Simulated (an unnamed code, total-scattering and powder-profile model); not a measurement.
# A powder scan of Ga3Mo

Simulated profile: kinematic lines, pseudo-Voigt shape with a Gaussian part from the instrument and a Lorentzian part 0.9λ/(D cos θ) + 4ε tan θ from the sample; no absorption or asymmetry.

Set-up: Cu Kα1+Kα2 X-rays, λ = 1.5406 Å (Kα1); 5° to 85° in steps of 0.01°; instrument width H² = U tan²θ + V tan θ + W with U = 0.0189, V = -0.00298, W = 0.00801 deg²; strongest peak 3000 counts, Poisson noise, background 0.5 % of it at low angle. The phase is pure Ga3Mo. The structure is made up (other elements in a known structure type) and was relaxed with DFT (PBE) in that symmetry; it need not be stable. Peaks picked from the smoothed scan:

```csv
2θ (°),height,FWHM (°)
20.801,1.0,0.391
25.634,2.3,0.363
33.362,0.7,0.349
39.625,100.0,0.404
42.218,20.7,0.377
47.926,26.3,0.427
65.745,15.5,0.497
70.119,6.2,0.488
75.412,8.9,0.548
83.671,11.4,0.579
```

Picked widths are read at half the prominence, so those of peaks with close neighbours or at the end of the range are artefacts. Each line has a Kα2 partner, which isn't picked apart here.

**Task.** Index the well-separated peaks and refine the cell.

On tetragonal axes (1/d² = (h² + k²)/a² + l²/c²) the peaks free of neighbours at other d are 25.634° = 101, 39.625° = 112, 42.218° = 004, 47.926° = 200, 65.745° = 204, 70.119° = 220, 75.412° = 116, 83.671° = 312. Least squares on the picked positions gives a = 3.7931 Å, c = 8.5581 Å, r.m.s. 0.0138° in 2θ. The other picked peaks are weak, overlap or lie at the end of the range, and are left out of the fit. Where Kα1 and Kα2 aren't resolved the maximum lies above the Kα1 position, which biases the cell low.

The simulation used a = 3.7957 Å, c = 8.5619 Å in I4/mmm, with crystallites of 25 nm; 14 lines above 0.2 % of the strongest lie in the range and 10 maxima were picked. The fitted edges miss the true ones by up to 0.0038 Å.

All indices obey h+k+l=2n, so the lattice is body-centred (I). The space group sets no further condition on zones or rows. Absences alone leave I4, I-4, I4/m, I422, I4mm, I-4m2, I-42m and I4/mmm; intensities must choose among them.

Measured cost: 15 s on 4 threads of Arm Neoverse V2, shared host (unnamed code, cell relaxation, PBE, Ga3Mo, 4 atoms, k-mesh 10×10×10, cutoff 420 eV).

[Logs are printed without paths, hosts, clocks, repeated set-up lines and the standing remarks that a program may print on its own settings, such as how far it seeks lower states.]

[A formula made up here can match a known compound.]
